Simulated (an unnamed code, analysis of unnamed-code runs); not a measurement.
## Vibrations at H_O in Li2O (Fm-3m)

Which modes are local to H_O in Li2O (Fm-3m), and how do they shift with mass?

Main program and level: unnamed code; plane-wave PAW DFT, r2SCAN; finite-displacement force constants among the atoms nearest to a defect, the others at rest.

## Step 1: The structure

The cell holds 96 atoms: 64 Li, 31 O and 1 H. Cell: a = 9.146 Å, b = 9.146 Å, c = 9.146 Å, α = 90.0°, β = 90.0°, γ = 90.0°. It derives from Li2O (space group Fm-3m). Nearest the centre at fractional (0.500, 0.500, 0.500): H93 at 0.01 Å, Li4 at 2.11 Å, Li31 at 2.11 Å, Li20 at 2.12 Å, Li39 at 2.12 Å, Li54 at 2.12 Å, Li73 at 2.12 Å, Li62 at 2.13 Å. The cell carries charge +1.

The cell's shortest repeat is 9.1 Å.

## Step 2: Vibrational modes, charge +1

Forces under small displacements give the force constants. A mode that lives on the defect needs only the atoms around it, at up to six displacements each.

The 9 atoms nearest to the defect's starting centre are displaced in turn, the others stay at rest.

Input file phon.qp1/input.yaml:

```yaml
crystal:
  lattice:
    - [9.14563335, 0.0, 0.0]
    - [0.0, 9.14563335, 0.0]
    - [0.0, 0.0, 9.14563335]
  atoms:
    - { symbol: Li, position: [0.12547710288, 0.12484929733, 0.37511789571] }
    - { symbol: Li, position: [0.12545419591, 0.37475780877, 0.12513125814] }
[... 1 atom line left out ...]
    - { symbol: Li, position: [0.36696970595, 0.36630588134, 0.36664273515] }
[... 1 atom line left out ...]
    - { symbol: Li, position: [0.12351800883, 0.37541567918, 0.37570225886] }
    - { symbol: Li, position: [0.37604887985, 0.12285089984, 0.37572155146] }
    - { symbol: Li, position: [0.376029737, 0.37540194625, 0.1231918862] }
[... 5 atom lines left out ...]
    - { symbol: Li, position: [0.1235162627, 0.37537997703, 0.62507388839] }
    - { symbol: Li, position: [0.37601595651, 0.1228596121, 0.62509351766] }
    - { symbol: Li, position: [0.37602043137, 0.375389377, 0.87765798888] }
[... 3 atom lines left out ...]
    - { symbol: Li, position: [0.36696187323, 0.36630586962, 0.63422226431] }
[... 3 atom lines left out ...]
    - { symbol: O, position: [0.25237356125, 0.25172643372, 0.50041637006] }
    - { symbol: Li, position: [0.12351299551, 0.6247895697, 0.37572920632] }
[... 1 atom line left out ...]
    - { symbol: Li, position: [0.37601686557, 0.62477186949, 0.12318285732] }
    - { symbol: Li, position: [0.37601641033, 0.87731725038, 0.37575240764] }
[... 2 atom lines left out ...]
    - { symbol: Li, position: [0.36695636334, 0.63387703902, 0.36663349838] }
[... 3 atom lines left out ...]
    - { symbol: O, position: [0.2523628943, 0.50008544501, 0.25205037545] }
[... 3 atom lines left out ...]
    - { symbol: Li, position: [0.36692987088, 0.63389663805, 0.63421435534] }
[... 1 atom line left out ...]
    - { symbol: Li, position: [0.12349137631, 0.62475024953, 0.6250989666] }
[... 2 atom lines left out ...]
    - { symbol: Li, position: [0.37604125436, 0.87732924445, 0.62512002513] }
[... 2 atom lines left out ...]
    - { symbol: O, position: [0.25235661432, 0.50008540873, 0.74877601105] }
    - { symbol: O, position: [0.252354125, 0.74845746256, 0.50041142767] }
    - { symbol: Li, position: [0.62542017169, 0.12284748153, 0.37573569594] }
    - { symbol: Li, position: [0.6254047728, 0.37539305219, 0.12317842925] }
[... 3 atom lines left out ...]
    - { symbol: Li, position: [0.63455333055, 0.36629357225, 0.36662176982] }
[... 3 atom lines left out ...]
    - { symbol: O, position: [0.50073248153, 0.25172040174, 0.25205289085] }
[... 3 atom lines left out ...]
    - { symbol: Li, position: [0.63455161891, 0.36628180647, 0.63421653032] }
[... 7 atom lines left out ...]
    - { symbol: O, position: [0.50071977757, 0.2517202496, 0.74878187179] }
[... 1 atom line left out ...]
    - { symbol: O, position: [0.749101217, 0.2517156914, 0.50041155439] }
    - { symbol: Li, position: [0.63454644139, 0.63388669376, 0.36662687807] }
[... 3 atom lines left out ...]
    - { symbol: Li, position: [0.62538348336, 0.62476201351, 0.12319097657] }
[... 4 atom lines left out ...]
    - { symbol: O, position: [0.50071875437, 0.74845056141, 0.25205645878] }
    - { symbol: O, position: [0.74909915108, 0.50008495488, 0.25204627896] }
[... 5 atom lines left out ...]
    - { symbol: Li, position: [0.63452399144, 0.63387643361, 0.63422383376] }
[... 3 atom lines left out ...]
    - { symbol: H, position: [0.50073755382, 0.5000915226, 0.50040154182] }
    - { symbol: O, position: [0.50071103258, 0.74844933387, 0.74878081315] }
    - { symbol: O, position: [0.74908921946, 0.50008076681, 0.7487838103] }
    - { symbol: O, position: [0.74909299041, 0.74844269116, 0.50041396454] }
  host:
    repeats: [2, 2, 2]
    atoms:
      - { symbol: Li, position: [0.25, 0.25, 0.75] }
      - { symbol: Li, position: [0.25, 0.75, 0.25] }
      # ... 10 more atoms of the perfect host
total_charge: 1
basis:
  ecutwfc: 500
  xc_grid: 2
hamiltonian:
  xc: r2scan
kpoints:
  mp_grid: { grid: [1, 1, 1] }
scf:
  occupations: { method: fermi_dirac, width: 0.01 }
  max_iter: 100
output: {}
checkpoint:
  read: "../qp1.relax_smeared.run"
  write: "../phon.qp1.run"
  compress: false
  write_wavefunctions: false
  write_every: 100000
phonons:
  supercell: [1, 1, 1]
  displaced_sites: [3, 19, 30, 38, 53, 61, 72, 88, 92]
```

Command:

```bash
$ dft run input.yaml --threads 4 --pin off --max-ram 14131MiB --backend cpu --events-out ev --progress --plain --runs-dir out
```

Numbers of over 12 decimals in the logs are rounded to 6 here.

What it wrote:

```text
[... repeated set-up lines and file paths are left out, and long positions are rounded to six places ...]
Warning: basis.xc_grid 2: finite-displacement phonons take 5 at the least, and a number is run as typed, so the frequencies can be off [figures from the program's tests cut]
Engine: dft, aarch64-unknown-linux-gnu
Pseudopotentials: kind: paw
Pseudopotential: Li, paw, valence charge 3, recommended cutoff 500 eV (meta_gga), Li.paw
Pseudopotential: O, paw, valence charge 6, recommended cutoff 500 eV (meta_gga), O.paw
Pseudopotential: H, paw, valence charge 1, recommended cutoff 500 eV (meta_gga), H.paw
Functional definition: r2SCAN
  parameter k0 = 0.174
  parameter k1 = 0.065
  parameter a1 = 4.9479
  exchange = r2scan_x(k0 = k0, k1 = k1, a1 = a1)
  correlation = r2scan_c
Crystal: 96 atoms, lattice volume = 764.965 Å³
Basis set: ecut = 500 eV, 19549 PW (Γ), exchange–correlation on 144×144×144 points (8 copies of the dense FFT grid, shifted against one another)
Bands: 285, of which v1, the nominal top of the filled ones, is band 189 counted from 1 (188 counted from 0)
Symmetry: 1 space group operations
k-points: 1
Non-local potential: Li, projectors of the file, l = 0: 3, l = 1: 2, l = 2: 1
Non-local potential: O, projectors of the file, l = 0: 2, l = 1: 2, l = 2: 1
Non-local potential: H, projectors of the file, l = 0: 2, l = 1: 1
PAW form: soft (Blöchl's): semilocal exchange-correlation on the pseudo side does not see the compensation charge
PAW frozen core: O, regenerated for the run's functional (the file was generated under x = pbe(κ = 0.804, μ = 0.219515), c = pbe(β = 0.066725))
PAW one-centre angular grid: Li, 302 points (default); XC on 327 of its mesh's 2665 points in the sphere
PAW one-centre angular grid: O, 302 points (default); XC on 160 Gauss nodes
PAW one-centre angular grid: H, 302 points (default); XC on 160 Gauss nodes
Initial density: read from a saved state, or passed on in memory by an earlier SCF of this step, an earlier step, the calling program or the single point that the run made first
Stability of the state it starts from, as read at its close in the unpolarized treatment: not read negative (Ritz values of 1 − χ₀K, real part plus size of imaginary part, from 1.0 to 1.3, by its mixing steps under no symmetry)
Initial wavefunctions: those read from a saved state, or passed on in memory by an earlier step or the calling program
Functional: x = r2scan, c = r2scan; τ floored in thin density (d = 2e-4 eV/Å³)
iter 1 solved again at ethr=1.00e-12 eV; its pass at ethr=3.10e-3 eV (dr2=1.57e-9 eV) is discarded
SCF iter   1: F=—  HF=-30880.491999 eV  |F-HF|=—  |Δ(HF+E_count)|=         —  Δρ=5.37e-7  dr2=1.47e-9  dr2_τ=3.73e-10  ethr=1.00e-12  ⟨swp⟩=2.0  Hψ=974  notcnv=0
preconditioner: auto → Resta (q_TF=auto, 2.426 Å⁻¹)  ε∞=2.7  [insulator: Δε(μ)=5.836 eV  Ē_g=16.347 eV  σ=0.010 eV  W_gap=1.00  n_scr=178 (ndim 8)  ℏωp=21.2 eV  f_vac=0.000  D(μ)=0.00/eV (n_scr^D=0)  ε∞_Penn≈2.7]
SCF iter   2: F=—  HF=-30880.491999 eV  |F-HF|=—  |Δ(HF+E_count)|=  5.64e-10  Δρ=3.04e-7  dr2=4.98e-10  dr2_τ=4.78e-11  ethr=1.00e-12  ⟨swp⟩=1.0  Hψ=285  notcnv=0
SCF iter   3: F=—  HF=-30880.491999 eV  |F-HF|=—  |Δ(HF+E_count)|=  4.00e-10  Δρ=1.56e-7  dr2=1.45e-10  dr2_τ=2.33e-11  ethr=1.00e-12  ⟨swp⟩=1.0  Hψ=285  notcnv=0
SCF iter   4: F=-30880.491999 eV  HF=-30880.491999 eV  |F-HF|=3.64e-12  |Δ(HF+E_count)|=  3.64e-12  Δρ=1.68e-8  dr2=1.12e-12  dr2_τ=1.81e-13  ethr=1.00e-12  ⟨swp⟩=3.0  Hψ=630  notcnv=0
SCF 1 converged in 4 iterations: F = -30880.491999 eV  dr2 = 1.12e-12
[...]
SCF 2 converged in 2 iterations: F = -30880.491999 eV  dr2 = 4.14e-13
[...]
SCF 3 converged in 8 iterations: F = -30880.491980 eV  dr2 = 6.19e-13
[...]
SCF 4 converged in 4 iterations: F = -30880.491980 eV  dr2 = 9.95e-13
[...]
SCF 11 converged in 8 iterations: F = -30880.491980 eV  dr2 = 6.11e-13
[...]
SCF 12 converged in 4 iterations: F = -30880.491980 eV  dr2 = 9.87e-13
[...]
SCF 13 converged in 8 iterations: F = -30880.491979 eV  dr2 = 6.37e-13
[...]
SCF 14 converged in 4 iterations: F = -30880.491981 eV  dr2 = 1.07e-12
[...]
SCF 52 converged in 4 iterations: F = -30880.491981 eV  dr2 = 1.07e-12
[...]
SCF 53 converged in 8 iterations: F = -30880.491979 eV  dr2 = 6.10e-13
[...]
SCF 54 converged in 4 iterations: F = -30880.491981 eV  dr2 = 1.01e-12
[...]
SCF 55 converged in 8 iterations: F = -30880.491980 eV  dr2 = 5.68e-13
[...]
SCF 56 converged in 4 iterations: F = -30880.491980 eV  dr2 = 9.90e-13
SCF converged after 2 iterations
Free energy (F): -30880.491999 eV
Harris-Foulkes:  -30880.491999 eV  (|F-HF|=0.00e0)
Internal energy: -30880.491999 eV  (E = F + TS)
E sigma→0 (E₀):  -30880.491999 eV
Fermi energy:    5.577616 eV
--- Per-component energies (eV) ---
  E_band       = -5848.240963
  E_kinetic    = 7014.765643
  E_local      = -18033.105114  (includes V_loc(G=0)·N_el)
  E_nonlocal   = -646.361251
  E_hartree    = 6030.987804
  E_xc         = -3026.360970
  E_vxc        = -4357.938392  (∫ρ·V_xc dr)
  E_paw        = -6361.061199  (= ΣΔE_a)
  E_vpaw       = -2169.758161  (= ΣTr[D̂ρ^β])
  E_aug_tail   = 0.027440  (compensation charges beyond the density's cutoff)
  E_vtau       = 282.153264  (kinetic-family band-sum trace: ∫τ·v_τ [+ j·A + Jᵃ·Aᵃ] dr)
  E_ewald      = -15858.394185
  E_core_change = -0.990168  (= ΣΔE_core)
  E_smearing   = -0.000000  (= −TS)
  E_closure    = 0.000000  (closes the sum)
  E_deformation_potential = 17.768335  (in the stress; not in F)
  Σ components = -30880.491999   (vs F -30880.491999, Δ=0.00e0)
--- Forces (eV/Å), atoms counted from 1 ---
  atom   1  Li    -0.00110390    -0.00066431    -0.00069362
  atom   2  Li    -0.00061428     0.00007078    -0.00012670
  [... 1 atom left out ...]
  atom   4  Li    -0.00010037    -0.00008721    -0.00007679
  [... 15 atoms left out ...]
  atom  20  Li    -0.00028230    -0.00000737    -0.00051645
  [... 10 atoms left out ...]
  atom  31  Li    -0.00004277    -0.00020218     0.00004991
  [... 3 atoms left out ...]
  atom  35  O     -0.00073902     0.00000814    -0.00072540
  [... 3 atoms left out ...]
  atom  39  Li     0.00001069    -0.00046725    -0.00018408
  [... 14 atoms left out ...]
  atom  54  Li    -0.00042447    -0.00005369    -0.00003565
  [... 7 atoms left out ...]
  atom  62  Li    -0.00059529    -0.00001070    -0.00039922
  [... 10 atoms left out ...]
  atom  73  Li    -0.00042739    -0.00045848    -0.00003918
  [... 15 atoms left out ...]
  atom  89  Li    -0.00023922    -0.00030984    -0.00052957
  [... 3 atoms left out ...]
  atom  93  H      0.00005110    -0.00005767     0.00046099
  [... 3 atoms left out ...]
  max |Σ_I F_I| component: 3.76e-2 eV/Å
--- Band table (eV) ---
  k-point 0: bands = ["-41.6628", "-41.6258", "-41.6257", "-41.6255", [... 277 left out ...] "17.4202", "17.4203", "17.4203", "17.4385"]
--- Phonons: 54 displaced members + reference (amplitude 0.0025 Å, Σ member SCF iterations 318) ---
  symmetry images taken by strict's conditions (phonons.symmetry_images: auto; settled by no image being taken that strict refuses)
  force constants formed among 9 of 96 sites (Li 3, Li 19, Li 30, Li 38, Li 53, Li 61, Li 72, Li 88, H 92); the other 87 at rest. The modes move the named sites alone.
  the frequencies, the zero-point energy and the sums are of the block with the acoustic sum rule laid on its rows. Row sums over every site: 6.0e-2 eV/Å² at the most
  transpose residual: 5.4e-5 eV/Å²
  largest component of a force at the reference: 6.0e-4 eV/Å on a named site, 1.2e-3 eV/Å on a site at rest
  frequencies among the named sites at Γ of the cell (cm⁻¹): 318.27 369.40 369.43 369.49 421.15 421.25 421.34 445.43 445.45 461.40 461.51 461.64 515.10 515.26 515.42 542.97 543.13 543.27 568.66 574.57 574.66 574.76 609.60 609.61 859.43 859.79 860.12
  unstable modes among the named sites: 0
  frequencies as built, with no sum rule (cm⁻¹): 315.92 367.30 367.42 367.58 419.29 419.45 419.71 443.44 443.53 459.49 459.66 459.73 513.29 513.43 513.61 541.33 541.48 541.77 567.37 573.04 573.17 573.23 608.15 608.20 857.04 857.31 857.65
  zero-point energy: 0.882278 eV/cell   skipped modes (ω ≤ 0): 0
  not written: the harmonic force-constant file, the file of eigenvectors (these modes' are written with the force constants), the density of states and the dispersion, which are of every site
```

Elapsed: 8 min, on 4 threads of Arm Neoverse V2, shared host; peak memory 1.4 GiB.

Frequencies (cm⁻¹): 318, 369, 369, 369, 421, 421, 421, 445, 445, 461, 462, 462, 515, 515, 515, 543, 543, 543, 569, 575, 575, 575, 610, 610, 859, 860, 860.

The highest modes, neighbours within 0.3 cm⁻¹ together, with the atoms that hold the largest share of the mass-weighted motion:

```
mode (cm⁻¹)  modes   mostly on  share
        860      1         H93   0.94
        860      1         H93   0.94
        859      1         H93   0.94
        610      2  8 Li atoms   1.00
        575      3  8 Li atoms   1.00
        569      1  8 Li atoms   1.00
        543      3  8 Li atoms   1.00
```

Displacements in the mode at 860 cm⁻¹, the longest set to 1:

```
atom      x      y      z
 H93  -0.68  -0.20   0.71
Li89   0.02   0.00  -0.03
 Li4   0.02   0.00  -0.03
Li62   0.03   0.00  -0.02
Li31   0.03   0.00  -0.02
Li54   0.00   0.03   0.00
Li39   0.00   0.03  -0.01
Li73   0.00  -0.02   0.00
```

The same force constants with one atom's mass changed (harmonic; one of equivalent atoms and modes; a selection: the three modes with most weight on each atom were tried, and rows pass where the shift fits the atom's share).

```
atom  mass (u)  new mass (u)  mode (cm⁻¹)  with the new mass (cm⁻¹)  old over new
 H93     1.008         2.014          860                       641         1.343
 H93     1.008         2.014          859                       640         1.342
Li31     6.940         6.015          369                       377         0.979
```

## Step 3: Results

```
atoms displaced      : 9
highest modes        : 860, 860, 859, 610 (2 modes) cm⁻¹
highest mode lies on : H93, share 0.94
```

The highest mode among the displaced atoms lies at 860 cm⁻¹, with a share of 0.94 on H93. More than 3 % above the host's highest zone-centre mode (709 cm⁻¹, from a linear-response run of the host's unit cell, which may be at another functional or a lower cutoff, so it is good to some per cent) lie 860 cm⁻¹ (H93), 860 cm⁻¹ (H93), 859 cm⁻¹ (H93). A mode above the host's spectrum can't spread into the crystal, and holding atoms can only lower the highest mode, so that one is local unless the host has higher modes off the zone centre. In the relaxed cell the nearest neighbours of H93 are Li4 at 2.12 Å, Li31 at 2.12 Å and Li73 at 2.12 Å. Deuterium moves the 860 cm⁻¹ mode to 641 cm⁻¹, a ratio of 1.343 against √2 = 1.414 for a hydrogen on a fixed wall. The deuterium mode falls into the host's spectrum, where it can mix. Limits: harmonic modes at zero temperature, the far atoms held, one cell of 96 atoms sampled at the zone centre, and r2SCAN's own bond lengths, which move frequencies by a few per cent. The run warns that the grid of the exchange–correlation energy is coarse for finite displacements.

[Logs are printed without paths, hosts, clocks, repeated set-up lines and the standing remarks that a program may print on its own settings, such as how far it seeks lower states.]

[Hosts, paths, dates, database ids (printed as entryN), source tags and the programs' standing remarks are cut or masked in the printed files.]

[For some hosts the program warned that the k-mesh of the response run may be too coarse for force constants and the static dielectric constant; such warnings are not shown here.]
